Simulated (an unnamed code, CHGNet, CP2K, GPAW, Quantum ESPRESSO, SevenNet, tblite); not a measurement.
# CP2K on graphene/h-BP/graphene sandwich (62 atoms): settings against a plane-wave reference

How do the settings of CP2K change the result for graphene/h-BP/graphene sandwich (62 atoms)? A plane-wave run serves as the yardstick.

Method: the method is named at each step, in CP2K 2026.2.

## Step 1: The starting structure

The cell holds 62 atoms: 48 C, 7 B and 7 P. Its edges and angles: a = 8.507 Å, b = 8.507 Å, c = 20.910 Å, α = 90.0°, β = 90.0°, γ = 120.0°. 12 cells of graphene (a = 2.46 Å, strained -0.17 %) and 7 cells of h-BP (a = 3.21 Å, +0.17 %) on one hexagonal cell, twist 10.89 deg; facing planes 3.49, 3.42 Å apart; 14 Å of vacuum; displaced by a Gaussian of 0.01 Å. Then every atom was moved at random, 0.03 Å r.m.s. a Cartesian component. Regions: layer 1, 24 atoms (24 C); layer 2, 14 atoms (7 B and 7 P); layer 3, 24 atoms (24 C). Vacuum lies along c.

The yardstick, on the same geometry:

```
method                 : Kohn-Sham DFT, PBE, SSSP efficiency 1.3.0 pseudopotentials, plane waves (Quantum ESPRESSO 7.5); sssp-pbe-1.3.0-efficiency, cutoffs 45/360 Ry, Γ point
r.m.s. force component : 1.571 eV/Å
longest force          : 5.641 eV/Å
time                   : 3.8 min on 2 MPI ranks of Arm Neoverse V1, shared host
CPU time               : 7.5 min
```

## Step 2: PBE, DZVP-MOLOPT-SR, 450/50 Ry, diagonalisation

Method: Kohn-Sham DFT, PBE, GTH-PBE pseudopotentials, Gaussian and plane waves, DZVP-MOLOPT-SR-GTH, diagonalisation.

input.inp

```
&GLOBAL
  PROJECT cell
  RUN_TYPE ENERGY_FORCE
  PRINT_LEVEL LOW
&END GLOBAL
&FORCE_EVAL
  METHOD QS
  &DFT
    BASIS_SET_FILE_NAME BASIS_MOLOPT
    POTENTIAL_FILE_NAME GTH_POTENTIALS
    &MGRID
      CUTOFF 450
      REL_CUTOFF 50
    &END MGRID
    &QS
      EPS_DEFAULT 1.0E-12
    &END QS
    &SCF
      SCF_GUESS ATOMIC
      EPS_SCF 5.0E-06
      MAX_SCF 200
      ADDED_MOS 27
      &DIAGONALIZATION
        ALGORITHM STANDARD
      &END DIAGONALIZATION
      &SMEAR ON
        METHOD FERMI_DIRAC
        ELECTRONIC_TEMPERATURE [K] 580
      &END SMEAR
      &MIXING
        METHOD BROYDEN_MIXING
        ALPHA 0.2
        NBROYDEN 12
        BETA 0.05
      &END MIXING
      &PRINT
        &RESTART OFF
        &END RESTART
      &END PRINT
    &END SCF
    &XC
      &XC_FUNCTIONAL PBE
      &END XC_FUNCTIONAL
    &END XC
    &PRINT
      &MULLIKEN ON
      &END MULLIKEN
      &HIRSHFELD ON
        SHAPE_FUNCTION DENSITY
      &END HIRSHFELD
      &MO ON
        EIGENVALUES T
        OCCUPATION_NUMBERS T
        MO_INDEX_RANGE 113 136
        &EACH
          QS_SCF 0
        &END EACH
        ADD_LAST NUMERIC
      &END MO
    &END PRINT
  &END DFT
  &SUBSYS
    &CELL
      A 8.50730 0.00000 0.00000
      B -4.25365 7.36754 0.00000
      C 0.00000 0.00000 20.91000
    &END CELL
    &COORD
      C -1.42935 4.92704 7.00088
      C -0.70509 3.69571 7.00903
      C -1.40302 7.35929 6.99419
      C -0.71253 6.08949 7.02492
      C 0.71585 1.23590 6.98352
      C -2.82761 7.32945 6.97056
      C 0.73095 3.66255 7.00882
      C 1.47810 2.47689 7.00903
      C 0.64783 6.17356 7.00004
      C 1.44747 4.90067 7.00903
      C 2.79448 2.41140 6.98979
      C 3.57983 1.23119 7.02053
      C 2.86109 4.92623 7.02492
      C 3.60646 3.64597 7.02911
      C 2.87964 7.35634 6.95383
      C 3.51143 6.12780 7.00150
      C 4.96758 1.28593 6.98708
      C 1.42327 7.35605 6.96470
      C 4.91352 3.67662 6.97453
      C 5.71431 2.49679 7.00025
      C 4.91399 6.10872 7.00025
      C 5.66514 4.85735 6.95655
      C 7.08743 2.42053 6.96763
      C 7.81332 1.14411 6.91619
      B 4.05305 4.47165 10.51334
      P 5.27265 3.05385 10.49807
      B 7.69745 0.22154 10.46817
      P 4.68063 6.10975 10.50435
      B -1.37082 3.35363 10.46441
      P -0.22481 1.96868 10.50267
      B -2.04209 6.48830 10.46901
      P -0.83703 5.14033 10.49557
      B 1.64370 2.33124 10.51438
      P 2.82812 0.90864 10.49285
      B 1.05618 5.44505 10.50623
      P 2.20892 4.09223 10.48574
      B 4.66953 1.21292 10.48887
      P 1.67062 7.22734 10.49055
      C 3.37693 4.46392 13.88048
      C 4.14616 3.22691 13.88361
      C 3.36940 6.91709 13.89093
      C 4.08661 5.71154 13.91477
      C 5.51792 0.78788 13.87358
      C 1.89760 6.95091 13.91435
      C 5.47330 3.26743 13.93840
      C 6.15312 1.98990 13.88508
      C -3.01537 5.71272 13.96286
      C -2.29310 4.48042 13.91289
      C -0.88880 2.05238 13.90201
      C -0.23778 0.82502 13.96746
      C -0.82019 4.52293 13.92773
      C -0.18601 3.27671 13.92543
      C -0.90339 6.91945 13.97896
      C -0.13786 5.71404 13.90661
      C 1.25478 0.82185 13.91958
      C -2.29421 6.94590 13.91435
[... 2 atom lines left out ...]
      C 1.26593 5.67205 13.87859
      C 1.99092 4.49840 13.88989
      C 3.37259 1.99491 13.95366
      C 4.05709 0.77661 13.90682
    &END COORD
    &KIND C
      BASIS_SET DZVP-MOLOPT-SR-GTH-q4
      POTENTIAL GTH-PBE-q4
    &END KIND
    &KIND B
      BASIS_SET DZVP-MOLOPT-SR-GTH-q3
      POTENTIAL GTH-PBE-q3
    &END KIND
    &KIND P
      BASIS_SET DZVP-MOLOPT-SR-GTH-q5
      POTENTIAL GTH-PBE-q5
    &END KIND
  &END SUBSYS
  &PRINT
    &FORCES ON
    &END FORCES
  &END PRINT
&END FORCE_EVAL
```

Launch:

```sh
$ OMP_NUM_THREADS=2 cp2k.psmp -i input.inp > output.txt
```

Numbers of over 12 decimals in the logs are rounded to 6 here.

The program printed:

```text
CP2K| version string:                                       CP2K version 2026.2
 CP2K| Input file name                                                 input.inp
 GLOBAL| Basis set file name                                        BASIS_MOLOPT
 GLOBAL| Potential file name                                      GTH_POTENTIALS
 GLOBAL| Run type                                                   ENERGY_FORCE
 GLOBAL| Total number of message passing processes                             1
 GLOBAL| Number of threads for this process                                    2
 TOTAL NUMBERS AND MAXIMUM NUMBERS
  Total number of            - Atomic kinds:                                   3
                             - Atoms:                                         62
                             - Shell sets:                                    62
                             - Shells:                                       310
                             - Primitive Cartesian functions:                296
                             - Cartesian basis functions:                    868
                             - Spherical basis functions:                    806
  Maximum angular momentum of- Orbital basis functions:                        2
                             - Local part of the GTH pseudopotential:          2
                             - Non-local part of the GTH pseudopotential:      2
 SCF PARAMETERS         Density guess:                                    ATOMIC
                        max_scf:                                             200
                        eps_scf:                                        5.00E-06
                        added MOs                                        27    0
                        Mixing method:                            BROYDEN_MIXING
                                                charge density mixing in g-space
                        Smear method:                                FERMI_DIRAC
                        Electronic temperature [K]:                        580.0
                        Electronic temperature [a.u.]:                  1.84E-03
                        Accuracy threshold:                             1.00E-10
 Extrapolation method: initial_guess
 Number of electrons:                                                        248
 Number of occupied orbitals:                                                124
 Number of molecular orbitals:                                               151
 Number of orbital functions:                                                806
 Number of independent orbital functions:                                    806
 SCF WAVEFUNCTION OPTIMIZATION
  Step     Update method      Convergence         Total energy    Change
     1 NoMix/Diag. 0.20E+00     1.18228839      -338.2626089105 -3.38E+02
     2 Broy./Diag. 0.20E+00     0.23969236      -325.2770109750  1.30E+01
     3 Broy./Diag. 0.20E+00     0.53344559      -328.6960705353 -3.42E+00
     4 Broy./Diag. 0.20E+00     0.25753371      -334.1672762934 -5.47E+00
[...]
19 Broy./Diag. 0.20E+00     0.00000814      -338.9334092749 -1.13E-05
    20 Broy./Diag. 0.20E+00     0.00000406      -338.9334299075 -2.06E-05
  *** SCF run converged in    20 steps ***
  Electronic density on regular grids:       -247.9999999999        0.0000000001
  Core density on regular grids:              247.9999999997       -0.0000000003
  Total charge density on r-space grids:       -0.0000000002
  Total charge density g-space grids:          -0.0000000002
  Overlap energy of the core charge distribution:               1.57033e-05
  Self energy of the core charge distribution:               -797.302473
  Core Hamiltonian energy:                                    241.453776
  Hartree energy:                                             320.587427
  Exchange-correlation energy:                               -103.665671
  Electronic entropic energy:                                  -0.00650381
  Fermi energy:                                                 0.015328
  Total energy:                                              -338.933430
  Total energy (extrapolated to T->0):                       -338.930178
 MO| EIGENVALUES AND OCCUPATION NUMBERS
 MO|
 MO|  Index      Eigenvalue [a.u.]        Eigenvalue [eV]             Occupation
 MO|    113              -0.073113              -1.989509               2.000000
 MO|    114              -0.071551              -1.947002               2.000000
 MO|    115              -0.069022              -1.878174               2.000000
[...]
MO|    135               0.101324               2.757160               0.000000
 MO|    136               0.102087               2.777939               0.000000
 MO| Sum:                                                             248.000000
 MO| E(Fermi):            0.015328 a.u.          0.417085 eV
 !-----------------------------------------------------------------------------!
                     Mulliken Population Analysis
 #  Atom  Element  Kind  Atomic population                           Net charge
       1     C        1          4.010404                             -0.010404
       2     C        1          3.995807                              0.004193
       3     C        1          3.994288                              0.005712
[...]
61     C        1          4.004339                             -0.004339
      62     C        1          3.991650                              0.008350
 # Total charge                            248.000000                  0.000000
 !-----------------------------------------------------------------------------!
 !-----------------------------------------------------------------------------!
                           Hirshfeld Charges
  #Atom  Element  Kind  Ref Charge     Population                    Net charge
      1       C      1       4.000          4.007                        -0.007
      2       C      1       4.000          3.995                         0.005
      3       C      1       4.000          3.995                         0.005
[...]
61       C      1       4.000          4.004                        -0.004
     62       C      1       4.000          3.996                         0.004
  Total Charge                                                           -0.000
 !-----------------------------------------------------------------------------!
 ENERGY| Total FORCE_EVAL ( QS ) energy [hartree]           -338.933446
 FORCES| Atomic forces [hartree/bohr]
 FORCES|   Atom     x               y               z               |f|
 FORCES|      1 -3.32445517E-02 -4.46106700E-02 -2.54342394E-03   5.56936361E-02
 FORCES|      2  3.94826039E-02 -5.03936469E-02 -4.94785067E-03   6.42096323E-02
 FORCES|      3 -2.17891548E-02 -3.82829197E-05  1.91589711E-03   2.18732575E-02
[...]
FORCES|     61  2.70095350E-02 -7.26249743E-03 -1.38794118E-02   3.12233394E-02
 FORCES|     62 -5.91337981E-03  2.82845983E-02  9.97165295E-03   3.05682912E-02
 FORCES| Sum    -1.05324581E-04 -2.49891543E-05 -4.14657538E-08
 FORCES| Total atomic force                                       1.08248450E-04
```

Banners, paths, timers and routine set-up lines are dropped from the logs unmarked, and long logs keep their key lines alone; longer cuts are marked.

Compared with the plane-wave run:

```yaml
r_m_s_force_component: 1.592 eV/Å
r_m_s_difference_of_force_components: 29.34 meV/Å
longest_difference_of_force_vectors: 107.7 meV/Å
force_difference_over_r_m_s_force: 1.867 %
slope_of_forces_against_the_reference_s: 1.013
correlation_of_force_components: 0.9999
```

Length of the force difference by element (eV/Å):

```
element  atoms   mean   most
      B      7  0.018  0.024
      C     48  0.051   0.11
      P      7  0.015  0.022
```

A closer look about B37, one of the 7 B atoms: 10 atoms, nearest first, numbered in the order of the input, with positions taken from that point.

```
atom      x      y      z  distance (Å)  bonds  Hirshfeld charge (e)     Fx     Fy  Fz (eV/Å)
 B37   0.00   0.00   0.00          0.00      3                 -0.07  -0.07   1.28      -0.01
 P38   1.25  -1.35   0.00          1.85      3                  0.09  -1.00  -0.70      -0.07
 P34  -1.84  -0.30   0.00          1.87      3                  0.09   0.17  -0.56      -0.04
 P26   0.60   1.84   0.01          1.94      3                  0.10   0.01  -1.13      -0.05
 B27   3.03  -0.99  -0.02          3.19      3                 -0.07   1.20  -0.70       0.10
 B35   0.64  -3.14   0.02          3.20      3                 -0.08  -1.72   1.57      -0.08
 B33  -3.03   1.12   0.03          3.23      3                 -0.08  -0.72  -0.23      -0.11
 B31  -2.46  -2.09  -0.02          3.23      3                 -0.09   0.16   1.19       0.14
 B29   2.47   2.14  -0.02          3.27      3                 -0.08  -1.45   1.01       0.07
 B25  -0.62   3.26   0.02          3.32      3                 -0.09  -0.85  -2.31      -0.12
```

Forces lie 1.9 % from the reference's.

The difference per atom is largest on C (0.051 eV/Å on average, against 0.018 on B).

## Step 3: PBE, TZVP-UZH, 450/50 Ry, diagonalisation

Method: Kohn-Sham DFT, PBE, GTH-PBE pseudopotentials, Gaussian and plane waves, TZVP-MOLOPT (UZH set), diagonalisation.

input.inp: that of step 2 with these lines changed.

```diff
@@ -8,4 +8,4 @@
   &DFT
-    BASIS_SET_FILE_NAME BASIS_MOLOPT
-    POTENTIAL_FILE_NAME GTH_POTENTIALS
+    BASIS_SET_FILE_NAME BASIS_MOLOPT_UZH
+    POTENTIAL_FILE_NAME POTENTIAL_UZH
     &MGRID
@@ -67,7 +67,8 @@
     &END CELL
-    &COORD
-[... 62 atom lines left out: the same atoms as in the first run ...]
-    &END COORD
+    &TOPOLOGY
+      COORD_FILE_NAME structure.xyz
+      COORD_FILE_FORMAT XYZ
+    &END TOPOLOGY
     &KIND C
-      BASIS_SET DZVP-MOLOPT-SR-GTH-q4
+      BASIS_SET TZVP-MOLOPT-PBE-GTH-q4
       POTENTIAL GTH-PBE-q4
@@ -75,3 +76,3 @@
     &KIND B
-      BASIS_SET DZVP-MOLOPT-SR-GTH-q3
+      BASIS_SET TZVP-MOLOPT-PBE-GTH-q3
       POTENTIAL GTH-PBE-q3
@@ -79,3 +80,3 @@
     &KIND P
-      BASIS_SET DZVP-MOLOPT-SR-GTH-q5
+      BASIS_SET TZVP-MOLOPT-PBE-GTH-q5
       POTENTIAL GTH-PBE-q5
```

structure.xyz

```xyz
62

C -1.42935 4.92704 7.00088
C -0.70509 3.69571 7.00903
C -1.40302 7.35929 6.99419
C -0.71253 6.08949 7.02492
C 0.71585 1.23590 6.98352
C -2.82761 7.32945 6.97056
C 0.73095 3.66255 7.00882
C 1.47810 2.47689 7.00903
C 0.64783 6.17356 7.00004
C 1.44747 4.90067 7.00903
C 2.79448 2.41140 6.98979
C 3.57983 1.23119 7.02053
C 2.86109 4.92623 7.02492
C 3.60646 3.64597 7.02911
C 2.87964 7.35634 6.95383
C 3.51143 6.12780 7.00150
C 4.96758 1.28593 6.98708
C 1.42327 7.35605 6.96470
C 4.91352 3.67662 6.97453
C 5.71431 2.49679 7.00025
[... 38 atom lines left out ...]
C 1.26593 5.67205 13.87859
C 1.99092 4.49840 13.88989
C 3.37259 1.99491 13.95366
C 4.05709 0.77661 13.90682
```

Launch:

```sh
$ OMP_NUM_THREADS=1 mpirun -np 4 cp2k.psmp -i input.inp > output.txt
```

The program printed:

```text
CP2K| version string:                                       CP2K version 2026.2
 CP2K| Input file name                                                 input.inp
 GLOBAL| Basis set file name                                    BASIS_MOLOPT_UZH
 GLOBAL| Potential file name                                       POTENTIAL_UZH
 GLOBAL| Run type                                                   ENERGY_FORCE
 GLOBAL| Total number of message passing processes                             4
 GLOBAL| Number of threads for this process                                    1
[... lines left out ...]
                        Smear method:                                FERMI_DIRAC
[... lines left out ...]
 Number of electrons:                                                        248
[... lines left out ...]
  Step     Update method    Convergence         Total energy    Change
[... lines left out ...]
  *** SCF run converged in    21 steps ***
[... lines left out ...]
  Fermi energy:                                                 0.019022
  Total energy:                                              -338.864570
  Total energy (extrapolated to T->0):                       -338.861413
[... lines left out ...]
 MO| E(Fermi):            0.019022 a.u.          0.517616 eV
[... lines left out ...]
                           Hirshfeld Charges
  #Atom  Element  Kind  Ref Charge     Population                    Net charge
      1       C      1       4.000          4.006                        -0.006
      2       C      1       4.000          3.995                         0.005
      3       C      1       4.000          3.995                         0.005
[...]
61       C      1       4.000          4.004                        -0.004
     62       C      1       4.000          3.996                         0.004
  Total Charge                                                           -0.000
 !-----------------------------------------------------------------------------!
 ENERGY| Total FORCE_EVAL ( QS ) energy [hartree]           -338.864613
 FORCES| Atomic forces [hartree/bohr]
 FORCES|   Atom     x               y               z               |f|
 FORCES|      1 -3.35652766E-02 -4.43802879E-02 -2.68180602E-03   5.57084360E-02
 FORCES|      2  3.99275884E-02 -5.06001328E-02 -5.20276915E-03   6.46657140E-02
 FORCES|      3 -2.22732358E-02  1.81655150E-05  1.64838107E-03   2.23341559E-02
[...]
FORCES|     61  2.72270796E-02 -7.74789357E-03 -1.35711089E-02   3.13929724E-02
 FORCES|     62 -6.39045801E-03  2.86228142E-02  1.03323283E-02   3.10943798E-02
 FORCES| Sum    -1.05513467E-04 -2.34750578E-05 -1.53644928E-06
 FORCES| Total atomic force                                       1.08104259E-04
```

Compared with the plane-wave run:

```
r.m.s. force component                  : 1.589 eV/Å
r.m.s. difference of force components   : 23.46 meV/Å
longest difference of force vectors     : 94.15 meV/Å
force difference over r.m.s. force      : 1.493 %
slope of forces against the reference's : 1.011
correlation of force components         : 1
```

Against the first run (1.9 %), the force difference from the reference is 1.5 %, with 1054 basis functions against 806; this set comes with other potentials too, so the change isn't the basis's alone.

[end of part 1 of 2]

[Also dropped from logs without a mark: logging warnings of Python, and SIESTA's first energy breakdown and zero terms.]

[Logs are printed without paths, hosts, clocks, repeated set-up lines and the standing remarks that a program may print on its own settings, such as how far it seeks lower states.]

[Hosts, paths, dates, database ids (printed as entryN), source tags and the programs' standing remarks are cut or masked in the printed files.]
